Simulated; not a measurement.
# What other settings do to the phonons of W2N monolayer, part 2 of 2

Aim: a phonon run on W2N monolayer at the usual settings, then tests of other inputs against it.

DFT PBEsol, scalar-relativistic, plane waves, PAW; PAW set soft_1.

So far, highest frequency on the path or at a solved wavevector (cm⁻¹): step 3 (the dispersion) 609.

## (5) Test: response accuracy low

The change under test: response accuracy low. The key sets when the response loops end. Against the base run the input also has a 2×2×1 q mesh.

Contents of input.yaml:

```yaml
crystal:
  lattice:
    - [2.7570046102, 0.0, 0.0]
    - [-1.3785023051, 2.3876360308, 0.0]
    - [0.0, 0.0, 28.6]
  atoms:
    - { symbol: "N", position: [0.0, 0.0, 0.3496503497] }
    - { symbol: W, position: [0.3333333333, 0.6666666667, 0.3999307617] }
    - { symbol: W, position: [0.6666666667, 0.3333333333, 0.2993699377] }
  periodic: [true, true, false]
kpoints:
  mp_grid: { grid: [18, 18, 1] }
hamiltonian:
  xc: pbesol
  pseudopotentials: { kind: paw, paw: { folder: soft_1 }, xc_functional: pbe }
scf:
  occupations: { method: methfessel_paxton, width: 0.2 }
output:
  eigenvalues: true
phonons:
  method: dfpt
  qmesh: [2, 2, 1]
  temperatures: { t_max: 1000, t_step: 50 }
  qpath:
    path:
      - [0.0, 0.0, 0.0]
      - [0.5, 0.0, 0.0]
      - [0.33333333, 0.33333333, 0.0]
      - [0.0, 0.0, 0.0]
    npoints: 10
  response_accuracy: low
```

On the command line:

```sh
dft run input.yaml --threads 4 --pin off --max-ram 16384MiB --backend cpu --events-out ev --progress --plain --runs-dir out
```

Numbers of over 12 decimals in the logs are rounded to 6 here.

Output:

```text
[...]
Crystal: 3 atoms, lattice volume = 188.266 Å³
Basis set: ecut = 420 eV, 3677 PW (Γ), exchange–correlation on 40×40×384 points (8 copies of the dense FFT grid, shifted against one another)
Bands: 21, of which v1, the nominal top of the filled ones, is band 17 counted from 1 (16 counted from 0)
Symmetry: 12 space group operations
k-points: 37 of 324 (irreducible under 6 space group operations, time reversal used)
[...]
SCF iter   1: F=—  HF=-20892.707812 eV  |F-HF|=—  |Δ(HF+E_count)|=         —  Δρ=5.31e-2  dr2=7.21e0  ethr=3.10e-3  ⟨swp⟩=11.9  Hψ=6554  notcnv=0
[...]
SCF iter  12: F=-20890.919399 eV  HF=-20890.919399 eV  |F-HF|=7.28e-12  |Δ(HF+E_count)|=  3.86e-10  S|Δr|=    0.00e0  Δρ=2.53e-8  dr2=8.05e-13  ethr=1.00e-12  ⟨swp⟩=15.6  Hψ=6781  notcnv=0
SCF 1 converged in 12 iterations: F = -20890.919399 eV  dr2 = 8.05e-13
[...]
SCF converged after 12 iterations
[...]
Free energy (F): -20890.919399 eV
[...]
Internal energy: -20890.919951 eV  (E = F + TS)
E sigma→0 (E₀):  -20890.919537 eV
Entropy (-TS):   0.000552 eV (0.184 meV/atom)
Fermi energy:    -5.413465 eV
[...]
--- Band table (eV; the first three rows and the last of 37) ---
  k-point 0: bands = [... 13 lower, -6.8711, -6.7045, -6.5397, -6.4857, -6.4857, -4.7039, -4.7039, -3.7187]
  k-point 1: bands = [... 13 lower, -7.1050, -6.7759, -6.7251, -6.3614, -6.1479, -4.8633, -4.7425, -3.6314]
  k-point 2: bands = [... 13 lower, -7.7108, -6.9312, -6.5973, -5.9933, -5.9334, -5.1045, -4.7537, -3.4735]
  k-point 36: bands = [... 13 lower, -7.0584, -7.0584, -6.7900, -4.7186, -4.7186, -3.0445, -3.0445, -2.2050]
[...]
ASR residual: 1.137e-4 → 0.000e0 eV/Å²; symmetrization residual: 9.131e-6 eV/Å²
[...]
ASR residual per site (eV/Å²): 1.14e-4 1.41e-5 1.75e-5
  Γ frequencies (cm⁻¹): 0.00 0.00 0.00 93.08 93.08 148.18 332.00 332.00 608.79
--- Phonons (arbitrary-q DFPT): 2 irreducible q on the 2×2×1 mesh ---
[...]
interpolated dispersion: 31 rows × 9 modes
[...]
```

Run time: 2.2 min. Hardware: 4 threads of Arm Neoverse V1, shared host; peak memory 1.2 GiB.

Numbers from this step:

```
sum-rule residual before enforcement : 1.14e-4 eV/Å²
```

Frequencies (cm⁻¹) solved at each irreducible wavevector; negative means imaginary. Frequencies by wavevector, by row:

```csv
q in reciprocal lattice units,star,mode 1,mode 2,mode 3,mode 4,mode 5,mode 6,mode 7,mode 8,mode 9
0 0 0,1,0,0,0,93.1,93.1,148.2,332,332,608.8
0 -0.5 0,3,-81.2,135.6,142.9,163.8,184.6,206.8,392.6,503.7,585
```

Patterns of degenerate modes are one choice out of their space. The modes at Γ (shares of kinetic energy by element, %):

```csv
mode,frequency (cm⁻¹),symmetry,N %,W %
1,0.0,acoustic,4,96
2,0.0,acoustic,4,96
3,0.0,acoustic,4,96
4,93.1,Eg,0,100
5,93.1,Eg,0,100
6,148.2,A1g,0,100
7,332.0,Eu,96,4
8,332.0,Eu,96,4
9,608.8,A2u,96,4
```

With response accuracy low the modes at Γ move by less than 0.1 cm⁻¹.

## (6) Test: cold smearing 0.2 eV

The change under test: cold smearing 0.2 eV. Smearing changes how the states near the Fermi level or the gap screen a displacement. Against the base run the input also has a 2×2×1 q mesh.

Changes to input.yaml since step 5:

```diff
@@ -16,3 +16,3 @@
 scf:
-  occupations: { method: methfessel_paxton, width: 0.2 }
+  occupations: { method: cold, width: 0.2 }
 output:
@@ -30,2 +30 @@
     npoints: 10
-  response_accuracy: low
```

Output:

```text
[...]
Crystal: 3 atoms, lattice volume = 188.266 Å³
Basis set: ecut = 420 eV, 3677 PW (Γ), exchange–correlation on 40×40×384 points (8 copies of the dense FFT grid, shifted against one another)
Bands: 21, of which v1, the nominal top of the filled ones, is band 17 counted from 1 (16 counted from 0)
Symmetry: 12 space group operations
k-points: 37 of 324 (irreducible under 6 space group operations, time reversal used)
[...]
SCF iter   1: F=—  HF=-20892.707381 eV  |F-HF|=—  |Δ(HF+E_count)|=         —  Δρ=5.32e-2  dr2=7.22e0  ethr=3.10e-3  ⟨swp⟩=11.9  Hψ=6554  notcnv=0
[...]
SCF iter  12: F=-20890.919576 eV  HF=-20890.919576 eV  |F-HF|=2.18e-11  |Δ(HF+E_count)|=  4.47e-10  S|Δr|=    0.00e0  Δρ=3.56e-8  dr2=1.99e-12  ethr=1.00e-12  ⟨swp⟩=15.9  Hψ=6770  notcnv=0
SCF 1 converged in 12 iterations: F = -20890.919576 eV  dr2 = 1.99e-12
[...]
SCF converged after 12 iterations
[...]
Free energy (F): -20890.919576 eV
[...]
Internal energy: -20890.918702 eV  (E = F + TS)
E sigma→0 (E₀):  -20890.919285 eV
Entropy (-TS):   -0.000875 eV (-0.292 meV/atom)
Fermi energy:    -5.412840 eV
[...]
--- Band table (eV; the first three rows and the last of 37) ---
  k-point 0: bands = [... 13 lower, -6.8705, -6.7047, -6.5387, -6.4852, -6.4852, -4.7029, -4.7029, -3.7164]
  k-point 1: bands = [... 13 lower, -7.1051, -6.7752, -6.7244, -6.3609, -6.1470, -4.8624, -4.7415, -3.6292]
  k-point 2: bands = [... 13 lower, -7.7108, -6.9305, -6.5967, -5.9927, -5.9322, -5.1038, -4.7527, -3.4713]
  k-point 36: bands = [... 13 lower, -7.0585, -7.0585, -6.7894, -4.7167, -4.7167, -3.0428, -3.0428, -2.2040]
[...]
ASR residual: 6.695e-5 → 0.000e0 eV/Å²; symmetrization residual: 2.416e-6 eV/Å²
[...]
ASR residual per site (eV/Å²): 6.69e-5 1.03e-5 1.09e-5
  Γ frequencies (cm⁻¹): 0.00 0.00 0.00 92.34 92.34 148.30 329.56 329.56 607.31
--- Phonons (arbitrary-q DFPT): 2 irreducible q on the 2×2×1 mesh ---
[...]
interpolated dispersion: 31 rows × 9 modes
[...]
```

Wall time 2.4 min (4 threads); peak memory 1.2 GiB; 9.2 min of CPU time.

Numbers from this step:

```
sum-rule residual before enforcement                    : 6.69e-5 eV/Å²
lowest frequency on the path                            : -72.67 cm⁻¹
highest frequency on the path or at a solved wavevector : 607.3 cm⁻¹
highest optical mode at the zone centre (no LO-TO term) : 607.3 cm⁻¹
lowest optical zone-centre mode                         : 92.34 cm⁻¹
lowest mode on the q mesh (acoustic modes at Γ apart)   : -72.67 cm⁻¹
```

Frequencies (cm⁻¹) solved at each irreducible wavevector; negative means imaginary. Frequencies by wavevector, by row:

```csv
q in reciprocal lattice units,star,mode 1,mode 2,mode 3,mode 4,mode 5,mode 6,mode 7,mode 8,mode 9
0 0 0,1,0,0,0,92.3,92.3,148.3,329.6,329.6,607.3
0 -0.5 0,3,-72.7,135.9,142.5,163.2,183.8,208.3,392.6,503.4,584.2
```

Patterns of degenerate modes are one choice out of their space. Modes at Γ, with each element's share of the kinetic energy:

```csv
mode,frequency (cm⁻¹),symmetry,N %,W %
1,0.0,acoustic,4,96
2,0.0,acoustic,4,96
3,0.0,acoustic,4,96
4,92.3,Eg,0,100
5,92.3,Eg,0,100
6,148.3,A1g,0,100
7,329.6,Eu,96,4
8,329.6,Eu,96,4
9,607.3,A2u,96,4
```

With cold smearing 0.2 eV the modes at Γ move by up to 2.4 cm⁻¹.

## (7) What came out

| Quantity | Value |
| --- | --- |
| highest optical mode at the zone centre (no LO-TO term), base | 609 cm⁻¹ |
| lowest optical zone-centre mode, base | 93.1 cm⁻¹ |
| highest optical mode at the zone centre (no LO-TO term), response accuracy low | 609 cm⁻¹ |
| lowest optical zone-centre mode, response accuracy low | 93.1 cm⁻¹ |
| highest optical mode at the zone centre (no LO-TO term), cold smearing 0.2 eV | 607 cm⁻¹ |
| lowest optical zone-centre mode, cold smearing 0.2 eV | 92.3 cm⁻¹ |

What this shows: Of the tests that ran, the largest move (130.4 cm⁻¹) comes with the unrelaxed cell. With the unrelaxed cell the modes at Γ move by up to 130.4 cm⁻¹, and the result is not to be trusted. With response accuracy low the modes at Γ move by less than 0.1 cm⁻¹. With cold smearing 0.2 eV the modes at Γ move by up to 2.4 cm⁻¹. The base run itself has imaginary modes: it ran to its end, but the structure is not a minimum. With no gap, or one that is small against the smearing, the frequencies hang on the k mesh and the smearing, most of all near Kohn anomalies. The phonon runs are without spin polarisation, although the cell has an odd electron count. In a sheet or slab the interpolated bending branch near Γ is rough, since the rotational sum rule isn't imposed. Spin-orbit coupling is left out, which can matter for the heavy elements here. The PAW files were made for PBE and serve the other functionals too. A phonon run warned that its eigensolver left some bands unconverged in a pass. The starting cell was built on a prototype and not taken from a measurement. These are harmonic frequencies at zero temperature: anharmonic shifts, linewidths and thermal expansion are left out.

[Logs are printed without paths, hosts, clocks, repeated set-up lines and the standing remarks that a program may print on its own settings, such as how far it seeks lower states.]

[Hosts, paths, dates, database ids (printed as entryN), source tags and the programs' standing remarks are cut or masked in the printed files.]
